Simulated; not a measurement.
# 2H-MoSe2 bilayer, 2H (AA'): gap against applied field, fitted and tested on a withheld row

System: 2H-MoSe2 bilayer, 2H (AA'), 4 Se and 2 Mo in the cell. Cell as run: a = 3.280, b = 3.280, c = 27.723 Å, angles 90.0, 90.0, 120.0°, 6 atoms. From the study “2H-MoSe2 bilayer (2H stacking) in a perpendicular field”.

Method: plane-wave DFT, PBE-D3(BJ), built-in PAW; response to a field along the normal, atoms held. The program's warnings: xc potential rough in thin density. Semilocal functionals give gaps that are too small, and excitons are not included. Spin-orbit coupling is left out, which matters for the bands of elements this heavy.

The smaller of the gaps on the path and on the k-mesh, counted as 0 under 0.03 eV.

The table, with one value held back:

```tsv
applied field (V/Å)	gap (eV)
-0.1	1.0908
0	?
0.1	1.0908
0.2	1.0799
0.3	1.0621
```

**Question.** Choose a law, fit it, and give the withheld gap (applied field = 0 V/Å).

**Law.** A field shifts band edges to first order where they sit on different layers and to second order through mixing, so the gap is fitted as a parabola in the field. In symbols, E_g = c0 + c1 F + c2 F², with gap in eV.

**Fit.** Least squares on 4 rows gives c0 = 1.09435, c1 = -3.5000e-4 and c2 = -0.3575.

```tsv
applied field (V/Å)	computed	fit	computed − fit
-0.1	1.0908	1.09081	-0.00001
0.1	1.0908	1.09074	0.00006
0.2	1.0799	1.07998	-0.00008
0.3	1.0621	1.06207	0.00003
```

The linear term is -3.5e-4 eV per V/Å and the quadratic one -0.357 eV per (V/Å)².

**Prediction.** At applied field = 0 V/Å the law predicts 1.09435 eV. The computed value is 1.0944 eV, within one unit of its last digit of the prediction. The row lies between fitted rows, so this is an interpolation.

Measured cost of this study's runs, whether or not they are used above (PBE-D3(BJ), MoSe2, 6 atoms, k-mesh 18×18×1, cutoff 420 eV), all on 4 threads of Arm Neoverse N1, shared host:

| run | runs | wall time |
| --- | --- | --- |
| SCF, bands and DOS | 1 | 46 s |
| SCF and bands | 4 | 50 to 51 s each |

[Logs are printed without paths, hosts, clocks, repeated set-up lines and the standing remarks that a program may print on its own settings, such as how far it seeks lower states.]

[Hosts, paths, dates, database ids (printed as entryN), source tags and the programs' standing remarks are cut or masked in the printed files.]

[Maps of the electrostatic potential energy from the program leave out the sawtooth potential of an applied field or a dipole correction, so their vacuum need not be flat; planar profiles and work functions include it.]
